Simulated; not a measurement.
**Simulated STM of Ta(100)-p(2x2)-F, top site**

What would an STM show on Ta(100)-p(2x2)-F, top site at several biases?

Main program and level: unnamed code; plane-wave DFT, PBE, built-in PAW, in the first sound run; inputs show where later runs differ.

This is a report of a sequence of runs, with most program output left out.

## 1. The starting structure

The cell holds 21 atoms: 20 Ta and 1 F. Its edges and angles: a = 6.620 Å, b = 6.620 Å, c = 25.935 Å, α = 90.0°, β = 90.0°, γ = 90.0°. Vacuum lies along c.

## 2. Relaxation

The structure is relaxed first, because levels and dipoles at a surface follow the positions of the outer atoms.

input.yaml

```yaml
crystal:
  lattice:
    - [6.62, 0.0, 0.0]
    - [0.0, 6.62, 0.0]
    - [0.0, 0.0, 25.9349548592]
  atoms:
    - { symbol: Ta, position: [0.0, 0.0, 0.3277430035] }
    - { symbol: Ta, position: [0.0, 0.5, 0.3277430035] }
    - { symbol: Ta, position: [0.5, 0.0, 0.3277430035] }
    - { symbol: Ta, position: [0.5, 0.5, 0.3277430035] }
    - { symbol: Ta, position: [0.25, 0.25, 0.3915564941] }
    - { symbol: Ta, position: [0.25, 0.75, 0.3915564941] }
    - { symbol: Ta, position: [0.75, 0.25, 0.3915564941] }
    - { symbol: Ta, position: [0.75, 0.75, 0.3915564941] }
    - { symbol: Ta, position: [0.0, 0.0, 0.4553699848] }
    - { symbol: Ta, position: [0.0, 0.5, 0.4553699848] }
    - { symbol: Ta, position: [0.5, 0.0, 0.4553699848] }
    - { symbol: Ta, position: [0.5, 0.5, 0.4553699848] }
    - { symbol: Ta, position: [0.25, 0.25, 0.5191834755] }
    - { symbol: Ta, position: [0.25, 0.75, 0.5191834755] }
    - { symbol: Ta, position: [0.75, 0.25, 0.5191834755] }
    - { symbol: Ta, position: [0.75, 0.75, 0.5191834755] }
    - { symbol: Ta, position: [0.0, 0.0, 0.5829969661] }
    - { symbol: Ta, position: [0.0, 0.5, 0.5829969661] }
    - { symbol: Ta, position: [0.5, 0.0, 0.5829969661] }
    - { symbol: Ta, position: [0.5, 0.5, 0.5829969661] }
    - { symbol: F, position: [0.0, 0.0, 0.6722569965] }
kpoints:
  mp_grid: { grid: [4, 4, 1] }
hamiltonian:
  xc: pbe
scf:
  occupations: { method: fermi_dirac, width: 0.1 }
  convergence: { dr2_threshold: 1.0e-08 }
efield:
  axis: 3
  dipole_correction: true
  ramp_position: 0.97
  ramp_width: 0.06
relax:
  f_tol: 0.015
  max_steps: 90
  constraints: [{ sites: [0, 1, 2, 3, 4, 5, 6, 7] }]
output:
  write_potential: true
  write_density: true
  volumetric_format: npy
```

Launch:

```bash
$ dft run input.yaml --threads 4 --pin off --max-ram 6144MiB --backend cpu --events-out ev --progress --plain --runs-dir out
```

The job ended after 6.1 min (4 threads of Arm Neoverse N1, shared host; peak memory 3.4 GiB).

This run has no spin polarisation although its electron count is odd.

The steps of the relaxation:

```
step  energy less that of the first step (eV)  largest force component (eV/Å)
   1                                   0.0000                          3.1016
   2                                  -1.4049                          1.5615
   3                                  -1.4003                          2.5893
   4                                  -1.5363                          0.1247
   5                                  -1.5418                          0.0949
   6                                  -1.5427                          0.0023
```

Relaxation step 3 was tried and not accepted.

The run keeps the 8 symmetry operations that it works with, so distortions that break them were not tested.

The atoms that moved most (Å):

```
atom      dx      dy      dz  length
 F21   0.000   0.000  -0.318   0.318
Ta20   0.000   0.000  -0.226   0.226
Ta18   0.000   0.000  -0.185   0.185
Ta19   0.000   0.000  -0.185   0.185
Ta17   0.000   0.000   0.085   0.085
Ta16   0.013   0.013   0.056   0.059
Ta15   0.013  -0.013   0.056   0.059
Ta14  -0.013   0.013   0.056   0.059
```

Final coordinates:

```cif
data_structure
_symmetry_space_group_name_H-M 'P 1'
_symmetry_Int_Tables_number 1
_cell_length_a 6.6200
_cell_length_b 6.6200
_cell_length_c 25.9350
_cell_angle_alpha 90.000
_cell_angle_beta 90.000
_cell_angle_gamma 90.000
_cell_volume 1136.58
loop_
_atom_site_label
_atom_site_type_symbol
_atom_site_fract_x
_atom_site_fract_y
_atom_site_fract_z
_atom_site_occupancy
Ta1 Ta 0.00000 0.00000 0.32774 1
Ta2 Ta 0.00000 0.50000 0.32774 1
Ta3 Ta 0.50000 0.00000 0.32774 1
Ta4 Ta 0.50000 0.50000 0.32774 1
Ta5 Ta 0.25000 0.25000 0.39156 1
Ta6 Ta 0.25000 0.75000 0.39156 1
Ta7 Ta 0.75000 0.25000 0.39156 1
Ta8 Ta 0.75000 0.75000 0.39156 1
Ta9 Ta 0.00000 0.00000 0.45550 1
Ta10 Ta 0.00000 0.50000 0.45610 1
Ta11 Ta 0.50000 0.00000 0.45610 1
Ta12 Ta 0.50000 0.50000 0.45560 1
Ta13 Ta 0.24797 0.24797 0.52132 1
Ta14 Ta 0.24797 0.75203 0.52132 1
Ta15 Ta 0.75203 0.24797 0.52132 1
Ta16 Ta 0.75203 0.75203 0.52132 1
Ta17 Ta 0.00000 0.00000 0.58629 1
Ta18 Ta 0.00000 0.50000 0.57588 1
Ta19 Ta 0.50000 0.00000 0.57588 1
Ta20 Ta 0.50000 0.50000 0.57430 1
F21 F 0.00000 0.00000 0.65998 1
```

Numbers from this step:

```yaml
energy_at_zero_smearing: -199440.9319 eV
work_function_upper_face: 4.342 eV
work_function_lower_face: 3.979 eV
dipole_along_the_normal: -0.08780 e·Å
step_between_the_vacuum_levels: 0.3625 eV
```

The relaxation took 6 steps and lowered the energy by 1.5 eV; the largest force on the free atoms ends at 0.0023 eV/Å.

The work function of the upper face is 4.34 eV.

## 3. Band densities for the images

This step: plane-wave DFT, PBE, built-in PAW; Tersoff-Hamann images.

In the Tersoff-Hamann model the current follows the density of the states between the Fermi level and the bias, at the tip's place. That density is a faint tail, so the mesh is dense, empty bands are added and converged tightly, and narrow windows give the spectrum.

input.yaml

```yaml
crystal:
  lattice:
    - [6.62, 0.0, 0.0]
    - [0.0, 6.62, 0.0]
    - [0.0, 0.0, 25.9349548592]
  atoms:
    - { symbol: Ta, position: [0.0, 0.0, 0.3277430035] }
    - { symbol: Ta, position: [0.0, 0.5, 0.3277430035] }
    - { symbol: Ta, position: [0.5, 0.0, 0.3277430035] }
    - { symbol: Ta, position: [0.5, 0.5, 0.3277430035] }
    - { symbol: Ta, position: [0.25, 0.25, 0.3915564941] }
    - { symbol: Ta, position: [0.25, 0.75, 0.3915564941] }
    - { symbol: Ta, position: [0.75, 0.25, 0.3915564941] }
    - { symbol: Ta, position: [0.75, 0.75, 0.3915564941] }
    - { symbol: Ta, position: [0.0, 0.0, 0.4554989284] }
    - { symbol: Ta, position: [0.0, 0.5, 0.4560992738] }
    - { symbol: Ta, position: [0.5, 0.0, 0.4560992738] }
    - { symbol: Ta, position: [0.5, 0.5, 0.455597474] }
    - { symbol: Ta, position: [0.2479681534, 0.2479681534, 0.5213234563] }
    - { symbol: Ta, position: [0.2479681534, 0.7520318466, 0.5213234563] }
    - { symbol: Ta, position: [0.7520318466, 0.2479681534, 0.5213234563] }
    - { symbol: Ta, position: [0.7520318466, 0.7520318466, 0.5213234563] }
    - { symbol: Ta, position: [0.0, 0.0, 0.5862891472] }
    - { symbol: Ta, position: [0.0, 0.5, 0.5758805558] }
    - { symbol: Ta, position: [0.5, 0.0, 0.5758805558] }
    - { symbol: Ta, position: [0.5, 0.5, 0.5742986753] }
    - { symbol: F, position: [0.0, 0.0, 0.659984031] }
kpoints:
  mp_grid: { grid: [10, 10, 1] }
hamiltonian:
  xc: pbe
scf:
  occupations: { method: fermi_dirac, width: 0.05 }
  convergence: { dr2_threshold: 1.0e-09 }
  n_extra_bands: 39
efield:
  axis: 3
  dipole_correction: true
  ramp_position: 0.97
  ramp_width: 0.06
output:
  band_densities:
    - { e_range: [-0.1, 0] }
    - { e_range: [-0.5, 0] }
    - { e_range: [-1.0, 0] }
    - { e_range: [0, 0.1] }
    - { e_range: [0, 0.5] }
    - { e_range: [0, 1.0] }
    - { e_range: [-2.0, -1.8] }
    - { e_range: [-1.8, -1.6] }
    - { e_range: [-1.6, -1.4] }
    - { e_range: [-1.4, -1.2] }
    - { e_range: [-1.2, -1.0] }
    - { e_range: [-1.0, -0.8] }
    - { e_range: [-0.8, -0.6] }
    - { e_range: [-0.6, -0.4] }
    - { e_range: [-0.4, -0.2] }
    - { e_range: [-0.2, 0.0] }
    - { e_range: [0.0, 0.2] }
    - { e_range: [0.2, 0.4] }
    - { e_range: [0.4, 0.6] }
    - { e_range: [0.6, 0.8] }
    - { e_range: [0.8, 1.0] }
    - { e_range: [1.0, 1.2] }
    - { e_range: [1.2, 1.4] }
    - { e_range: [1.4, 1.6] }
    - { e_range: [1.6, 1.8] }
    - { e_range: [1.8, 2.0] }
  band_residual_tolerance: 0.0001
  dos: { projected: true, e_range: [-5, 4] }
  write_potential: true
  write_density: true
  volumetric_format: npy
basis:
  ecutwfc: "600 eV"
```

Elapsed: 11 min, on 4 threads; peak memory 5 GiB.

Numbers from this step:

```
energy at zero smearing        : -199441.0413 eV
work function, upper face      : 4.357 eV
work function, lower face      : 4.023 eV
dipole along the normal        : -0.08082 e·Å
decay constant at -0.1 V       : 1.126 Å⁻¹
decay constant at -0.5 V       : 1.167 Å⁻¹
decay constant at -1 V         : 1.197 Å⁻¹
decay constant at +0.1 V       : 1.102 Å⁻¹
decay constant at +0.5 V       : 1.066 Å⁻¹
decay constant at +1 V         : 1.019 Å⁻¹
step between the vacuum levels : 0.3337 eV
```

Tip height over the top atom over a1 and a2. Constant current at the density 5.048e-08 e/Å^3, sample bias +0.1 V.

Ten even steps from '_' (3.975 Å) to '@' (4.041 Å):
```
----::::..__________....::::::::....__________..::::--
--::::....________....::::::::::::....________....::::
::::....________....::::--------::::....________....::
......________....::----========----::....________....
____________....::--====++++++++====--::....__________
__________....::--====++********++====--::....________
________....::--==++****########****++==--::....______
______....::--==++****##%%%%%%%%##****++==--::....____
____....::--==++****##%%%%%%%%%%%%##****++==--::....__
......::--====****##%%%%@@@@@@@@%%%%##****====--::....
....::::--==++**##%%%%@@@@@@@@@@@@%%%%##**++==--::::..
::::::--==++**##%%%%@@@@@@@@@@@@@@@@%%%%##**++==--::::
::::::--==++**##%%%%@@@@@@@@@@@@@@@@%%%%##**++==--::::
::::::--==++**##%%%%@@@@@@@@@@@@@@@@%%%%##**++==--::::
::::::--==++**##%%%%@@@@@@@@@@@@@@@@%%%%##**++==--::::
....::::--==++**##%%%%@@@@@@@@@@@@%%%%##**++==--::::..
......::--====****##%%%%@@@@@@@@%%%%##****====--::....
____....::--==++****##%%%%%%%%%%%%##****++==--::....__
______....::--==++****##%%%%%%%%##****++==--::....____
________....::--==++****########****++==--::....______
__________....::--====++********++====--::....________
____________....::--====++++++++====--::....__________
......________....::----========----::....________....
::::....________....::::--------::::....________....::
--::::....________....::::::::::::....________....::::
----::::..__________....::::::::....__________..::::--
==----::..__________....::::::::....__________..::----
```
Columns: a1 from 0 to 0.963; rows upwards: a2 from 0 to 0.963.

Tip height over the top atom over a1 and a2. Constant current at the density 2.842e-06 e/Å^3, sample bias +1 V.

Values in Å, 12 rows by 16 columns, each cell a mean:
```
3.89 3.89 3.90 3.92 3.94 3.96 3.99 4.00 4.01 4.00 3.98 3.95 3.93 3.91 3.90 3.89
3.90 3.90 3.91 3.93 3.96 3.98 4.01 4.02 4.02 4.02 4.00 3.97 3.95 3.92 3.91 3.90
3.92 3.93 3.94 3.96 3.99 4.01 4.03 4.05 4.05 4.04 4.03 4.00 3.98 3.95 3.93 3.92
3.95 3.96 3.97 4.00 4.02 4.04 4.06 4.08 4.08 4.07 4.06 4.03 4.01 3.99 3.97 3.96
3.98 3.99 4.01 4.03 4.05 4.07 4.09 4.10 4.10 4.09 4.08 4.06 4.04 4.02 4.00 3.99
4.00 4.01 4.02 4.04 4.06 4.08 4.10 4.11 4.11 4.11 4.09 4.07 4.05 4.03 4.01 4.00
4.00 4.00 4.02 4.04 4.06 4.08 4.10 4.11 4.11 4.10 4.09 4.07 4.05 4.03 4.01 4.00
3.97 3.98 3.99 4.01 4.04 4.06 4.08 4.09 4.09 4.09 4.07 4.05 4.03 4.00 3.99 3.98
3.94 3.94 3.96 3.98 4.01 4.03 4.05 4.06 4.07 4.06 4.04 4.02 4.00 3.97 3.95 3.94
3.91 3.92 3.93 3.95 3.97 4.00 4.02 4.03 4.04 4.03 4.01 3.99 3.96 3.94 3.92 3.91
3.89 3.90 3.91 3.92 3.95 3.97 4.00 4.01 4.01 4.01 3.99 3.96 3.94 3.92 3.90 3.90
3.89 3.89 3.90 3.91 3.94 3.96 3.98 4.00 4.00 3.99 3.97 3.95 3.93 3.91 3.90 3.89
```
Columns: a1 from 0 to 0.963; rows upwards: a2 from 0 to 0.963.

Tip height over the top atom over a1 and a2. Constant current at the density 4.866e-07 e/Å^3, sample bias -0.1 V.

Ten even steps from '_' (2.35 Å) to '@' (2.71 Å):
```
++++++==--::________....::::::::....________::--==++++
++++==--::..________..::::::::::::..________..::--==++
====----::..______..::::--------::::..______..::----==
----::::..______..::::--========--::::..______..::::--
::::....______..::----====++++====----::..______....::
____________..::--====++++****++++====--::..__________
__________..::--==++++************++++==--::..________
________..::--==++++**############**++++==--::..______
______..::--==++++**####%%%%%%%%####**++++==--::..____
......::::--==++**##%%%%%%@@@@%%%%%%##**++==--::::....
....::::--==++**####%%@@@@@@@@@@@@%%####**++==--::::..
::::::--====++**##%%%%@@@@@@@@@@@@%%%%##**++====--::::
::::::--==++****##%%@@@@@@@@@@@@@@@@%%##****++==--::::
::::::--==++****##%%@@@@@@@@@@@@@@@@%%##****++==--::::
::::::--====++**##%%%%@@@@@@@@@@@@%%%%##**++====--::::
....::::--==++**####%%@@@@@@@@@@@@%%####**++==--::::..
......::::--==++**##%%%%%%@@@@%%%%%%##**++==--::::....
______..::--==++++**####%%%%%%%%####**++++==--::..____
________..::--==++++**############**++++==--::..______
__________..::--==++++************++++==--::..________
____________..::--====++++****++++====--::..__________
::::....______..::----====++++====----::..______....::
----::::..______..::::--========--::::..______..::::--
====----::..______..::::--------::::..______..::----==
++++==--::..________..::::::::::::..________..::--==++
++++++==--::________....::::::::....________::--==++++
++++++==--::________....::::::::....________::--==++++
```
Columns: a1 from 0 to 0.963; rows upwards: a2 from 0 to 0.963.

Tip height over the top atom over a1 and a2. Constant current at the density 1.659e-08 e/Å^3, sample bias -0.1 V.

Ten even steps from '0' (3.91 Å) to '9' (4.16 Å):
```
110000000011111111000000001
100000000011222211000000000
000000001122222222110000000
000000011223333332211000000
000000112334444443321100000
000001123345555554332110000
000011234456666665443211000
000112344566777766544321100
000123345677888877654332100
011223456778888887765432211
111234566788999988766543211
112234567889999998876543221
112234567889999998876543221
112234567889999998876543221
112234567889999998876543221
111234566788999988766543211
011223456778888887765432211
000123345677888877654332100
000112344566777766544321100
000011234456666665443211000
000001123345555554332110000
000000112334444443321100000
000000011223333332211000000
000000001122222222110000000
100000000011222211000000000
110000000011111111000000001
111000000001111110000000011
```
Columns: a1 from 0 to 0.963; rows upwards: a2 from 0 to 0.963.

Density over a1 and a2. Constant height 4 Å over the top atom, sample bias +1 V.

Values in units of 1e-6 e/Å³, 12 rows by 16 columns, each cell a mean:
```
2.3 2.3 2.3 2.4 2.5 2.6 2.8 2.9 2.9 2.8 2.7 2.6 2.5 2.4 2.3 2.3
2.3 2.4 2.4 2.5 2.6 2.7 2.9 3.0 3.0 2.9 2.8 2.7 2.6 2.4 2.4 2.3
2.4 2.5 2.5 2.6 2.8 2.9 3.0 3.1 3.2 3.1 3.0 2.9 2.7 2.6 2.5 2.4
2.6 2.6 2.7 2.8 3.0 3.1 3.2 3.3 3.3 3.3 3.2 3.1 2.9 2.8 2.7 2.6
2.8 2.8 2.9 3.0 3.1 3.3 3.4 3.5 3.5 3.5 3.4 3.2 3.1 2.9 2.8 2.8
2.8 2.9 3.0 3.1 3.2 3.4 3.5 3.6 3.6 3.5 3.4 3.3 3.2 3.0 2.9 2.9
2.8 2.9 2.9 3.1 3.2 3.3 3.5 3.5 3.6 3.5 3.4 3.3 3.2 3.0 2.9 2.8
2.7 2.7 2.8 2.9 3.1 3.2 3.4 3.4 3.4 3.4 3.3 3.2 3.0 2.9 2.8 2.7
2.5 2.5 2.6 2.7 2.9 3.0 3.2 3.2 3.3 3.2 3.1 3.0 2.8 2.7 2.6 2.5
2.4 2.4 2.5 2.6 2.7 2.8 3.0 3.1 3.1 3.0 2.9 2.8 2.6 2.5 2.4 2.4
2.3 2.3 2.4 2.4 2.6 2.7 2.8 2.9 2.9 2.9 2.8 2.6 2.5 2.4 2.3 2.3
2.3 2.3 2.3 2.4 2.5 2.6 2.7 2.8 2.9 2.8 2.7 2.6 2.5 2.4 2.3 2.3
```
Columns: a1 from 0 to 0.963; rows upwards: a2 from 0 to 0.963.

Local density of states 4 A over the top atom against energy, zero at the Fermi level; values in e/(Å³ eV):

```
energy (eV)  mean over the cell  over F (atom 21)  over Ta (atom 17)
      -1.90              4.7e-9            5.2e-9             5.2e-9
      -1.70              1.2e-8            1.3e-8             1.3e-8
      -1.50              1.5e-8            1.5e-8             1.5e-8
      -1.30              3.3e-8            1.7e-8             1.7e-8
      -1.10              7.2e-8            9.1e-8             9.1e-8
      -0.90              8.0e-8            7.8e-8             7.8e-8
      -0.70              1.7e-7            1.3e-7             1.3e-7
      -0.50              4.3e-7            2.7e-7             2.7e-7
      -0.30              2.9e-7            2.4e-7             2.4e-7
      -0.10              2.7e-7            2.5e-7             2.5e-7
      -0.05              1.7e-7            1.5e-7             1.5e-7
       0.05              5.0e-7            5.1e-7             5.1e-7
       0.10              3.5e-7            3.1e-7             3.1e-7
       0.30              4.6e-7            3.7e-7             3.7e-7
       0.50              3.9e-6            2.7e-6             2.7e-6
       0.70              6.6e-6            6.1e-6             6.1e-6
       0.90              3.0e-6            2.0e-6             2.0e-6
       1.10              7.4e-6            5.2e-6             5.2e-6
       1.30              2.3e-6            1.6e-6             1.6e-6
       1.50              5.4e-6            2.7e-6             2.7e-6
       1.70              9.7e-6            4.6e-6             4.6e-6
       1.90              9.0e-6            5.1e-6             5.1e-6
```

States from 0 to 1 eV. Table of planar mean of the window's density by height over the top atom:

```
height over the top atom (Å)  planar mean of the window's density (e/Å³)
                        1.50                                      4.2e-4
                        1.75                                      2.6e-4
                        2.00                                      1.6e-4
                        2.25                                      9.8e-5
                        2.50                                      5.9e-5
                        2.75                                      3.6e-5
                        3.00                                      2.2e-5
                        3.25                                      1.3e-5
                        3.50                                      7.9e-6
                        3.75                                      4.7e-6
                        4.00                                      2.8e-6
                        4.25                                      1.7e-6
                        4.50                                      1.0e-6
                        4.75                                      6.2e-7
                        5.00                                      3.7e-7
                        5.25                                      2.2e-7
                        5.50                                      1.3e-7
                        5.75                                      8.1e-8
                        6.00                                      5.0e-8
                        6.25                                      3.0e-8
                        6.50                                      1.9e-8
                        6.75                                      1.2e-8
                        7.00                                      8.4e-9
```

Projected DOS per atom over height of the atomic layer and energy from the Fermi level. Layers: Ta4 Ta4 Ta4 Ta4 Ta4 F from below.

Ten even steps from '0' (0.03 states/eV) to '9' (2.78 states/eV), each cell a mean:
```
134420
133210
222120
523140
512140
311040
512170
932260
521230
432330
534340
546450
656650
442430
121210
343430
343330
333330
123210
122210
011100
000000
```
Columns: height of the atomic layer (Å) from 8.5 to 17.1 (not evenly spaced); rows upwards: energy from the Fermi level (eV) from -4.97 to 3.43.

(Part 1 of 2 ends here.)

[Logs are printed without paths, hosts, clocks, repeated set-up lines and the standing remarks that a program may print on its own settings, such as how far it seeks lower states.]

[Hosts, paths, dates, database ids (printed as entryN), source tags and the programs' standing remarks are cut or masked in the printed files.]
